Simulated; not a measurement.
# Dielectric response of CdO (001) films, part 2 of 5

Wanted: ε of rocksalt CdO (001) by finite fields on slabs, and the band edges against the vacuum where run.

Plane-wave DFT, PBE, built-in PAW.

So far. Step 2 (Relaxing the film, 6 atoms, units 3): The work function of the upper face is 4.81 eV.

### 3. The relaxed film, single point, 6 atoms, units 3

The film was relaxed beforehand; a single point on the relaxed positions gives its levels and potential.

input.yaml

```yaml
crystal:
  lattice:
    - [3.32340187, 0.0, 0.0]
    - [0.0, 3.32340187, 0.0]
    - [0.0, 0.0, 22.7]
  atoms:
    - { symbol: Cd, position: [0.5, 0.5, 0.3941753114] }
    - { symbol: O, position: [0.0, 0.0, 0.3936709833] }
    - { symbol: Cd, position: [0.0, 0.0, 0.4999999869] }
    - { symbol: O, position: [0.5, 0.5, 0.5000000088] }
    - { symbol: Cd, position: [0.5, 0.5, 0.6058247045] }
    - { symbol: O, position: [0.0, 0.0, 0.6063290051] }
kpoints:
  mp_grid: { grid: [10, 10, 1] }
hamiltonian:
  xc: pbe
scf:
  occupations: { method: fermi_dirac, width: 0.03 }
  convergence: { dr2_threshold: 1.0e-09 }
efield:
  axis: 3
  dipole_correction: true
  ramp_position: 0.97
  ramp_width: 0.06
output:
  eigenvalues: true
  write_potential: true
  write_density: true
  volumetric_format: npy
```

The run is started by

```
$ dft run input.yaml --threads 4 --pin off --max-ram 8192MiB --backend cpu --events-out ev --progress --plain --runs-dir out
```

Numbers of over 12 decimals in the logs are rounded to 6 here.

Log:

```text
[...]
Crystal: 6 atoms, lattice volume = 250.721 Å³
Basis set: ecut = 420 eV, 4947 PW (Γ)
Bands: 47, of which v1, the nominal top of the filled ones, is band 39 counted from 1 (38 counted from 0)
Symmetry: 8 space group operations
k-points: 21 of 100
[...]
SCF iter   1: F=—  HF=-26463.629315 eV  |F-HF|=—  |Δ(HF+E_count)|=         —  Δρ=1.23e-3  dr2=2.45e-3  ethr=1.77e-3  p=0.000 e·Å  D=2.48e-8 V/Å  ΔV_dip=-0.00 eV  dr2_dipole=4.36e-8  V_vac-E_F(+/−)=4.87/4.87 eV  ⟨swp⟩=8.5  Hψ=4301  notcnv=0  defer=5
[...]
SCF iter   8: F=-26463.632651 eV  HF=-26463.632651 eV  |F-HF|=5.31e-10  |Δ(HF+E_count)|=   1.45e-8  Δρ=2.41e-7  dr2=8.49e-11  ethr=1.28e-12  p=0.000 e·Å  D=5.34e-7 V/Å  ΔV_dip=-0.00 eV  dr2_dipole=2.41e-12  V_vac-E_F(+/−)=4.81/4.81 eV  ⟨swp⟩=11.2  Hψ=2973  notcnv=0
SCF 1 converged in 8 iterations: F = -26463.632651 eV  dr2 = 8.49e-11
[...]
SCF converged after 8 iterations
Free energy (F): -26463.632651 eV
[...]
Internal energy: -26463.630958 eV  (E = F + TS)
E sigma→0 (E₀):  -26463.631804 eV
Entropy (-TS):   -0.001693 eV (-0.282 meV/atom)
Fermi energy:    0.645270 eV
Dipole field:    D = -0.000001 V/Å  (p = -0.000002 e·Å, saw-weighted, corrected)
Work function:   Φ+ = 4.8068 eV   Φ− = 4.8068 eV
[...]
--- Band table (eV; the first three rows and the last of 21) ---
  k-point 0: bands = [... 35 lower, -1.0068, -1.0068, -0.7832, -0.7832, 0.4492, 1.9564, 3.8898, 5.1455, ... 4 higher]
  k-point 1: bands = [... 35 lower, -0.8462, -0.8362, -0.6337, -0.5732, 1.0765, 2.1773, 4.0409, 5.3054, ... 4 higher]
  k-point 2: bands = [... 35 lower, -0.5023, -0.4365, -0.3011, -0.2563, 2.1501, 2.7601, 4.3932, 5.7754, ... 4 higher]
  k-point 20: bands = [... 35 lower, -1.9040, -1.4389, -0.8902, -0.7841, 3.8363, 4.4355, 5.3957, 9.0815, ... 4 higher]
```

It took 7.6 s on 4 threads of Arm Neoverse V1, shared host; peak memory 0.71 GiB; 29 s of CPU time.

In the SCF lines HF is the Harris–Foulkes energy and dr2 the Hartree energy of the density residual, in eV; the loop may stop once dr2 is under the threshold and the program's other checks hold. Hψ counts applications of the Hamiltonian.

This step gave:

```
energy at zero smearing : -26463.6318 eV
dipole along the normal : -1.84e-6 e·Å
```

Running mean over 2.35 Å of the planar mean; the ramp of the sawtooth is left out. Table of electron's electrostatic potential energy less the Fermi level by z:

| z (Å) | electron's electrostatic potential energy less the Fermi level (eV) |
| --- | --- |
| 3.0 | 4.81 |
| 3.5 | 4.81 |
| 4.0 | 4.81 |
| 4.5 | 4.81 |
| 5.0 | 4.80 |
| 5.5 | 4.80 |
| 6.0 | 4.77 |
| 6.5 | 4.66 |
| 7.0 | 4.13 |
| 7.5 | 2.21 |
| 8.0 | -0.890 |
| 8.5 | -2.95 |
| 9.0 | -3.54 |
| 9.5 | -3.55 |
| 10.0 | -3.37 |
| 10.5 | -3.39 |
| 11.0 | -3.55 |
| 11.5 | -3.58 |
| 12.0 | -3.46 |
| 12.5 | -3.34 |
| 13.0 | -3.47 |
| 13.5 | -3.59 |
| 14.0 | -3.30 |
| 14.5 | -1.94 |
| 15.0 | 0.992 |
| 15.5 | 3.59 |
| 16.0 | 4.54 |
| 16.5 | 4.74 |
| 17.0 | 4.79 |
| 17.5 | 4.80 |
| 18.0 | 4.81 |
| 18.5 | 4.81 |
| 19.0 | 4.81 |
| 19.5 | 4.81 |

The work function of the upper face is 4.81 eV.

### 4. Single point, 6 atoms, units 3, field 0.1 V/Å

A sawtooth potential applies the field, turning back in the middle of the vacuum. With the dipole correction the typed value is the field outside the slab. The induced dipole is small, so the SCF threshold is tight.

input.yaml: that of step 3 with these lines changed.

```diff
@@ -18,3 +18,3 @@
   occupations: { method: fermi_dirac, width: 0.03 }
-  convergence: { dr2_threshold: 1.0e-09 }
+  convergence: { dr2_threshold: 1.0e-10 }
 efield:
@@ -24,4 +24,4 @@
   ramp_width: 0.06
+  amplitude: 0.1
 output:
-  eigenvalues: true
   write_potential: true
```

Log:

```text
[...]
Crystal: 6 atoms, lattice volume = 250.721 Å³
Basis set: ecut = 420 eV, 4947 PW (Γ)
Bands: 47, of which v1, the nominal top of the filled ones, is band 39 counted from 1 (38 counted from 0)
Symmetry: 8 space group operations
k-points: 21 of 100
[...]
SCF iter   1: F=—  HF=-26469.743386 eV  |F-HF|=—  |Δ(HF+E_count)|=         —  Δρ=8.65e-2  dr2=2.35e1  ethr=3.10e-3  p=0.045 e·Å  D=3.24e-2 V/Å  ΔV_dip=-0.74 eV  dr2_dipole=4.87e-4  V_vac-E_F(+/−)=8.31/6.97 eV  ⟨swp⟩=8.0  Hψ=4160  notcnv=0
[...]
SCF iter  12: F=-26463.634763 eV  HF=-26463.634763 eV  |F-HF|=1.09e-9  |Δ(HF+E_count)|=   1.36e-9  Δρ=1.48e-7  dr2=3.90e-11  ethr=1.00e-12  p=0.042 e·Å  D=3.05e-2 V/Å  ΔV_dip=-0.69 eV  dr2_dipole=6.04e-13  V_vac-E_F(+/−)=5.46/4.08 eV  ⟨swp⟩=12.4  Hψ=3542  notcnv=0
SCF 1 converged in 12 iterations: F = -26463.634763 eV  dr2 = 3.90e-11
[...]
SCF converged after 12 iterations
Free energy (F): -26463.634763 eV
[...]
Internal energy: -26463.633104 eV  (E = F + TS)
E sigma→0 (E₀):  -26463.633934 eV
Entropy (-TS):   -0.001658 eV (-0.276 meV/atom)
Fermi energy:    0.646673 eV
Dipole field:    D = 0.030474 V/Å  (p = 0.042224 e·Å, saw-weighted, corrected)
Work function:   not extracted (applied field tilts the vacuum); planar V_es + V_field profile in the machine report
[...]
--- Band table (eV; the first three rows and the last of 21) ---
  k-point 0: bands = [... 35 lower, -1.0078, -1.0078, -0.7828, -0.7828, 0.4483, 1.9557, 3.8872, 4.9136, ... 4 higher]
  k-point 1: bands = [... 35 lower, -0.8472, -0.8362, -0.6334, -0.5735, 1.0752, 2.1767, 4.0378, 5.0658, ... 4 higher]
  k-point 2: bands = [... 35 lower, -0.5029, -0.4375, -0.3010, -0.2559, 2.1478, 2.7600, 4.3896, 5.5089, ... 4 higher]
  k-point 20: bands = [... 35 lower, -1.9040, -1.4390, -0.8939, -0.7817, 3.8342, 4.4364, 5.3955, 9.0787, ... 4 higher]
```

Elapsed: 9.2 s, on 4 threads; peak memory 0.69 GiB.

Numbers from this step:

- energy at zero smearing: -26463.6339 eV
- dipole along the normal: 0.04222 e·Å

The dipole is 0.0422 e·Å.

### 5. Atoms held, 6 atoms, units 3, field -0.1 V/Å

input.yaml: that of step 4 with these lines changed.

```diff
@@ -24,3 +24,3 @@
   ramp_width: 0.06
-  amplitude: 0.1
+  amplitude: -0.1
 output:
```

Log:

```text
[...]
Crystal: 6 atoms, lattice volume = 250.721 Å³
Basis set: ecut = 420 eV, 4947 PW (Γ)
Bands: 47, of which v1, the nominal top of the filled ones, is band 39 counted from 1 (38 counted from 0)
Symmetry: 8 space group operations
k-points: 21 of 100
[...]
k-point 0: bands = [... 35 lower, -1.0078, -1.0078, -0.7828, -0.7828, 0.4483, 1.9557, 3.8872, 4.9135, ... 4 higher]
  k-point 1: bands = [... 35 lower, -0.8472, -0.8362, -0.6334, -0.5735, 1.0752, 2.1767, 4.0378, 5.0658, ... 4 higher]
  k-point 2: bands = [... 35 lower, -0.5029, -0.4375, -0.3010, -0.2559, 2.1478, 2.7600, 4.3896, 5.5089, ... 4 higher]
  k-point 20: bands = [... 35 lower, -1.9040, -1.4390, -0.8939, -0.7817, 3.8342, 4.4364, 5.3955, 9.0787, ... 4 higher]
[key lines of the parts left out:]
SCF converged after 12 iterations
Free energy (F): -26463.634763 eV
Fermi energy:    0.646673 eV
Dipole field:    D = -0.030474 V/Å  (p = -0.042224 e·Å, saw-weighted, corrected)
```

Run time: 9 s. Hardware: 4 threads; peak memory 0.69 GiB.

The dipole is -0.0422 e·Å.

### 6. Response with the atoms held, 6 atoms, units 3

This step: plane-wave DFT, PBE, built-in PAW; response to a field along the normal, atoms held.

The two fields give this film's response with the atoms held: the electronic part.

This step gave:

* equivalent conductor thickness p/(ε₀AE): 6.918 Å
* distance between the outer atoms: 4.827 Å
* thickness: 7.05 Å

Local field over the applied field, running mean. From the potentials at -0.1 and 0.1 V/Å; running mean over 2.35 Å, taken twice. The local field over applied field by z:

| z (Å) | local field over applied field |
| --- | --- |
| 3.97 | 0.998 |
| 4.40 | 0.996 |
| 4.82 | 0.991 |
| 5.11 | 0.985 |
| 5.53 | 0.966 |
| 5.96 | 0.930 |
| 6.38 | 0.869 |
| 6.81 | 0.781 |
| 7.09 | 0.708 |
| 7.52 | 0.581 |
| 7.95 | 0.446 |
| 8.37 | 0.321 |
| 8.80 | 0.218 |
| 9.22 | 0.144 |
| 9.51 | 0.110 |
| 9.93 | 0.0820 |
| 10.36 | 0.0715 |
| 10.78 | 0.0695 |
| 11.21 | 0.0694 |
| 11.49 | 0.0694 |
| 11.92 | 0.0695 |
| 12.34 | 0.0715 |
| 12.77 | 0.0820 |
| 13.19 | 0.110 |
| 13.48 | 0.144 |
| 13.90 | 0.218 |
| 14.33 | 0.321 |
| 14.76 | 0.446 |
| 15.18 | 0.581 |
| 15.61 | 0.708 |
| 15.89 | 0.781 |
| 16.32 | 0.869 |
| 16.74 | 0.930 |
| 17.17 | 0.966 |
| 17.59 | 0.985 |
| 17.88 | 0.991 |
| 18.30 | 0.996 |
| 18.73 | 0.998 |

The induced electron density oscillates, so the rows of the table below give means over windows of 0.5 Å about each position, cut where the curve ends. Its maxima inside the range that stand out by 2 % of the span (Å: e/Å³ per V/Å): 7.95: 0.00390, 8.94: 0.00151, 10.64: 8.6e-4, 11.49: 1.8e-4, 13.05: 0.00123, 14.05: -2.8e-4. Its minima: 8.65: 2.8e-4, 9.65: -0.00123, 11.21: -1.8e-4, 12.06: -8.6e-4, 13.76: -0.00151, 14.76: -0.00390.

Electrons, planar mean, per unit field. The induced electron density by z; means over each step:

z (Å), induced electron density (e/Å³ per V/Å) and a bar from the least value:
```
      4.0    0.00000 ##############
      4.5    0.00001 ##############
      5.0    0.00003 ##############
      5.5    0.00008 ###############
      6.0    0.00023 ###############
      6.5    0.00058 #################
      7.0    0.00137 ####################
      7.5    0.00278 ##########################
      8.0    0.00364 ##############################
      8.5    0.00135 ####################
      9.0    0.00099 ###################
      9.5   -0.00081 ###########
     10.0   -0.00053 ############
     10.5    0.00062 #################
     11.0    0.00022 ###############
     11.5    0.00000 ##############
     12.0   -0.00068 ###########
     12.5    0.00000 ##############
     13.0    0.00102 ###################
     13.5   -0.00043 #############
     14.0   -0.00085 ###########
     14.5   -0.00304 #
     15.0   -0.00334 
     15.5   -0.00188 ######
     16.0   -0.00082 ###########
     16.5   -0.00034 #############
     17.0   -0.00013 ##############
     17.5   -0.00005 ##############
     18.0   -0.00002 ##############
     18.5   -0.00001 ##############
```

By hand: between -0.1 and 0.1 V/Å the dipole changes by 0.08445 e·Å, a slope of 0.4222 e·Å²/V. A perfect conductor of thickness t has p = ε₀AEt, so t = 180.95 × 0.4222 / 11.045 = 6.92 Å (e/ε₀ = 180.95 V·Å, A in Å²).

The induced dipole is that of a conductor 6.92 Å thick.

### 7. Field on, atoms free, 6 atoms, field 0.05 V/Å

This step: plane-wave DFT, PBE, built-in PAW.

Now the atoms may follow the field. A weak field makes forces of meV/Å to tens of meV/Å, so the force tolerance is set well below the usual one.

input.yaml: that of step 5 with these lines changed.

```diff
@@ -24,3 +24,6 @@
   ramp_width: 0.06
-  amplitude: -0.1
+  amplitude: 0.05
+relax:
+  f_tol: 0.0006
+  max_steps: 70
 output:
```

Log:

```text
[...]
Crystal: 6 atoms, lattice volume = 250.721 Å³
Basis set: ecut = 420 eV, 4947 PW (Γ), exchange–correlation on 48×48×320 points (8 copies of the dense FFT grid, shifted against one another)
Bands: 47, of which v1, the nominal top of the filled ones, is band 39 counted from 1 (38 counted from 0)
Symmetry: 8 space group operations
k-points: 21 of 100
[...]
SCF iter   1: F=—  HF=-26469.742115 eV  |F-HF|=—  |Δ(HF+E_count)|=         —  Δρ=8.65e-2  dr2=2.35e1  ethr=3.10e-3  p=0.022 e·Å  D=1.62e-2 V/Å  ΔV_dip=-0.37 eV  dr2_dipole=1.22e-4  V_vac-E_F(+/−)=7.99/7.32 eV  ⟨swp⟩=8.1  Hψ=4141  notcnv=0
[...]
SCF iter  12: F=-26463.633367 eV  HF=-26463.633367 eV  |F-HF|=1.04e-9  |Δ(HF+E_count)|=   1.52e-9  Δρ=1.44e-7  dr2=3.43e-11  ethr=1.00e-12  p=0.021 e·Å  D=1.52e-2 V/Å  ΔV_dip=-0.35 eV  dr2_dipole=2.52e-13  V_vac-E_F(+/−)=5.13/4.45 eV  ⟨swp⟩=7.0  Hψ=4933  notcnv=0
SCF 1 converged in 12 iterations: F = -26463.633367 eV  dr2 = 3.43e-11
[...]
relax step   1: F+E_penalty+E_count = -26463.63336650 eV  Δ(F+E_penalty+E_count) = +0.000e0 eV  max|allowed force component| = 1.261e-2 eV/Å  Δτ_max = 0.0000 Å  (12 SCF iters, accepted)
[...]
SCF iter   7: F=-26463.633406 eV  HF=-26463.633406 eV  |F-HF|=1.64e-10  |Δ(HF+E_count)|=   4.73e-9  Δρ=1.71e-7  dr2=7.54e-11  ethr=1.00e-12  p=0.023 e·Å  D=1.65e-2 V/Å  ΔV_dip=-0.37 eV  dr2_dipole=1.06e-13  V_vac-E_F(+/−)=5.12/4.46 eV  ⟨swp⟩=7.0  Hψ=5133  notcnv=0
SCF 2 converged in 7 iterations: F = -26463.633406 eV  dr2 = 7.54e-11
relax step   2: F+E_penalty+E_count = -26463.63340583 eV  Δ(F+E_penalty+E_count) = -3.933e-5 eV  max|allowed force component| = 9.130e-3 eV/Å  Δτ_max = 0.0019 Å  (7 SCF iters, accepted)
SCF iter   1: F=—  HF=-26463.633352 eV  |F-HF|=—  |Δ(HF+E_count)|=         —  Δρ=4.06e-5  dr2=1.77e-5  ethr=1.62e-7  p=0.023 e·Å  D=1.65e-2 V/Å  ΔV_dip=-0.37 eV  dr2_dipole=3.23e-6  V_vac-E_F(+/−)=5.12/4.46 eV  ⟨swp⟩=2.0  Hψ=1981  notcnv=0  defer=47
[...]
SCF iter   7: F=-26463.633415 eV  HF=-26463.633415 eV  |F-HF|=3.27e-11  |Δ(HF+E_count)|=  1.78e-10  Δρ=6.52e-8  dr2=6.57e-12  ethr=1.00e-12  p=0.023 e·Å  D=1.66e-2 V/Å  ΔV_dip=-0.38 eV  dr2_dipole=4.50e-13  V_vac-E_F(+/−)=5.12/4.46 eV  ⟨swp⟩=6.5  Hψ=4646  notcnv=0
SCF 3 converged in 7 iterations: F = -26463.633415 eV  dr2 = 6.57e-12
relax step   3: F+E_penalty+E_count = -26463.63341468 eV  Δ(F+E_penalty+E_count) = -8.849e-6 eV  max|allowed force component| = 1.259e-3 eV/Å  Δτ_max = 0.0012 Å  (7 SCF iters, accepted)
[...]
relax step   4: F+E_penalty+E_count = -26463.63341483 eV  Δ(F+E_penalty+E_count) = -1.415e-7 eV  max|allowed force component| = 6.922e-4 eV/Å  Δτ_max = 0.0003 Å  (6 SCF iters, accepted)
SCF iter   1: F=—  HF=-26463.633403 eV  |F-HF|=—  |Δ(HF+E_count)|=         —  Δρ=5.70e-6  dr2=1.06e-7  ethr=1.17e-9  p=0.023 e·Å  D=1.66e-2 V/Å  ΔV_dip=-0.38 eV  dr2_dipole=2.52e-9  V_vac-E_F(+/−)=5.12/4.46 eV  ⟨swp⟩=2.0  Hψ=2080  notcnv=0  defer=47
[...]
SCF iter   6: F=-26463.633415 eV  HF=-26463.633415 eV  |F-HF|=1.82e-11  |Δ(HF+E_count)|=  3.06e-10  Δρ=1.67e-7  dr2=2.95e-11  ethr=1.00e-12  p=0.023 e·Å  D=1.66e-2 V/Å  ΔV_dip=-0.38 eV  dr2_dipole=2.04e-12  V_vac-E_F(+/−)=5.12/4.46 eV  ⟨swp⟩=5.2  Hψ=5281  notcnv=0
SCF 5 converged in 6 iterations: F = -26463.633415 eV  dr2 = 2.95e-11
relax step   5: F+E_penalty+E_count = -26463.63341489 eV  Δ(F+E_penalty+E_count) = -6.684e-8 eV  max|allowed force component| = 7.824e-5 eV/Å  Δτ_max = 0.0001 Å  (6 SCF iters, accepted)
NSCF: frozen V_eff on 21 k-points
[...]
SCF converged after 6 iterations
Free energy (F): -26463.633415 eV
[...]
Internal energy: -26463.631722 eV  (E = F + TS)
E sigma→0 (E₀):  -26463.632568 eV
Entropy (-TS):   -0.001693 eV (-0.282 meV/atom)
Fermi energy:    0.645310 eV
Dipole field:    D = 0.016647 V/Å  (p = 0.023065 e·Å, saw-weighted, corrected)
Work function:   not extracted (applied field tilts the vacuum); planar V_es + V_field profile in the machine report
[...]
--- Forces (eV/Å), atoms counted from 1 ---
  atom   1  Cd     0.00000000     0.00000000    -0.00003979
  atom   2  O     -0.00000000     0.00000000     0.00000654
  atom   3  Cd     0.00000000     0.00000000     0.00007818
  atom   4  O     -0.00000000     0.00000000    -0.00000634
  atom   5  Cd     0.00000000     0.00000000    -0.00005755
  atom   6  O     -0.00000000     0.00000000     0.00001864
  max |Σ_I F_I| component: 3.17e-7 eV/Å
--- Band table (eV; the first three rows and the last of 21) ---
  k-point 0: bands = [... 35 lower, -1.0068, -1.0068, -0.7831, -0.7831, 0.4491, 1.9562, 3.8893, 5.0696, ... 4 higher]
  k-point 1: bands = [... 35 lower, -0.8462, -0.8361, -0.6337, -0.5733, 1.0764, 2.1771, 4.0403, 5.2235, ... 4 higher]
  k-point 2: bands = [... 35 lower, -0.5023, -0.4365, -0.3012, -0.2563, 2.1500, 2.7598, 4.3924, 5.6692, ... 4 higher]
  k-point 20: bands = [... 35 lower, -1.9039, -1.4390, -0.8903, -0.7842, 3.8362, 4.4354, 5.3960, 9.0814, ... 4 higher]
--- Relaxed structure (5 steps of the walk, 5 accepted, 0 SCFs on fresh bases) ---
  F+E_penalty+E_count = -26463.63341489 eV   max|allowed force component| = 7.824e-5 eV/Å
  atoms:
    - { symbol: Cd, position: [0.5, 0.5, 0.394247] }
    - { symbol: O, position: [0, 0.0, 0.393596] }
    - { symbol: Cd, position: [0, 0.0, 0.500034] }
    - { symbol: O, position: [0.5, 0.5, 0.499970] }
    - { symbol: Cd, position: [0.5, 0.5, 0.605901] }
    - { symbol: O, position: [0, 0.0, 0.606252] }
```

It took 24 s on 4 threads; peak memory 0.66 GiB; 93 s of CPU time.

Hardly anything moved in the relaxation; the energy changed by under 0.2 meV an atom.

Numbers from this step:

* energy at zero smearing: -26463.6326 eV
* dipole along the normal: 0.02307 e·Å

The relaxation took 5 steps and lowered the energy by 4.8e-5 eV; the largest force on the free atoms ends at 7.8e-5 eV/Å.

The dipole is 0.0231 e·Å.

### 8. Relaxing in the field, 6 atoms, field -0.05 V/Å

The opposite sign, again from the field-free geometry; the difference of the two cancels what relaxes without a field.

input.yaml: that of step 7 with these lines changed.

```diff
@@ -24,3 +24,3 @@
   ramp_width: 0.06
-  amplitude: 0.05
+  amplitude: -0.05
 relax:
```

Log:

```text
[...]
Crystal: 6 atoms, lattice volume = 250.721 Å³
Basis set: ecut = 420 eV, 4947 PW (Γ), exchange–correlation on 48×48×320 points (8 copies of the dense FFT grid, shifted against one another)
Bands: 47, of which v1, the nominal top of the filled ones, is band 39 counted from 1 (38 counted from 0)
Symmetry: 8 space group operations
k-points: 21 of 100
[...]
--- Relaxed structure (5 steps of the walk, 5 accepted, 0 SCFs on fresh bases) ---
  F+E_penalty+E_count = -26463.63341489 eV   max|allowed force component| = 7.835e-5 eV/Å
  atoms:
    - { symbol: Cd, position: [0.5, 0.5, 0.394099] }
    - { symbol: O, position: [0, 0.0, 0.393748] }
    - { symbol: Cd, position: [0, 0.0, 0.499966] }
    - { symbol: O, position: [0.5, 0.5, 0.500030] }
    - { symbol: Cd, position: [0.5, 0.5, 0.605753] }
    - { symbol: O, position: [0, 0.0, 0.606404] }
[key lines of the parts left out:]
SCF converged after 6 iterations
Free energy (F): -26463.633415 eV
Fermi energy:    0.645310 eV
Dipole field:    D = -0.016647 V/Å  (p = -0.023065 e·Å, saw-weighted, corrected)
```

Elapsed: 24 s, on 4 threads; peak memory 0.66 GiB.

No atom moved by 0.005 Å in the relaxation.

The relaxation took 5 steps and lowered the energy by 4.8e-5 eV; the largest force on the free atoms ends at 7.8e-5 eV/Å.

The dipole is -0.0231 e·Å.

### 9. Response with the atoms relaxed, 6 atoms, units 3

This step: plane-wave DFT, PBE, built-in PAW; response to a field along the normal, atoms relaxed.

The two relaxed runs give the static response.

Numbers from this step:

```
equivalent conductor thickness p/(ε₀AE) : 7.558 Å
```

Local field over the applied field, running mean. From the potentials at -0.05 and 0.05 V/Å; running mean over 2.35 Å, taken twice. The local field over applied field by z:

| z (Å) | local field over applied field |
| --- | --- |
| 3.97 | 0.999 |
| 4.40 | 0.997 |
| 4.82 | 0.993 |
| 5.11 | 0.988 |
| 5.53 | 0.975 |
| 5.96 | 0.948 |
| 6.38 | 0.870 |
| 6.81 | 0.766 |
| 7.09 | 0.686 |
| 7.52 | 0.525 |
| 7.95 | 0.346 |
| 8.37 | 0.190 |
| 8.80 | 0.0987 |
| 9.22 | 0.0256 |
| 9.51 | -0.00877 |
| 9.93 | 0.00161 |
| 10.36 | 0.0319 |
| 10.78 | 0.0565 |
| 11.21 | 0.0517 |
| 11.49 | 0.0517 |
| 11.92 | 0.0565 |
| 12.34 | 0.0319 |
| 12.77 | 0.00161 |
| 13.19 | -0.00877 |
| 13.48 | 0.0256 |
| 13.90 | 0.0987 |
| 14.33 | 0.190 |
| 14.76 | 0.346 |
| 15.18 | 0.525 |
| 15.61 | 0.686 |
| 15.89 | 0.766 |
| 16.32 | 0.870 |
| 16.74 | 0.948 |
| 17.17 | 0.975 |
| 17.59 | 0.988 |
| 17.88 | 0.993 |
| 18.30 | 0.997 |
| 18.73 | 0.999 |

The induced dipole is that of a conductor 7.56 Å thick.

[end of part 2 of 5]

[Logs are printed without paths, hosts, clocks, repeated set-up lines and the standing remarks that a program may print on its own settings, such as how far it seeks lower states.]

[Hosts, paths, dates, database ids (printed as entryN), source tags and the programs' standing remarks are cut or masked in the printed files.]

[Maps of the electrostatic potential energy from the program leave out the sawtooth potential of an applied field or a dipole correction, so their vacuum need not be flat; planar profiles and work functions include it.]
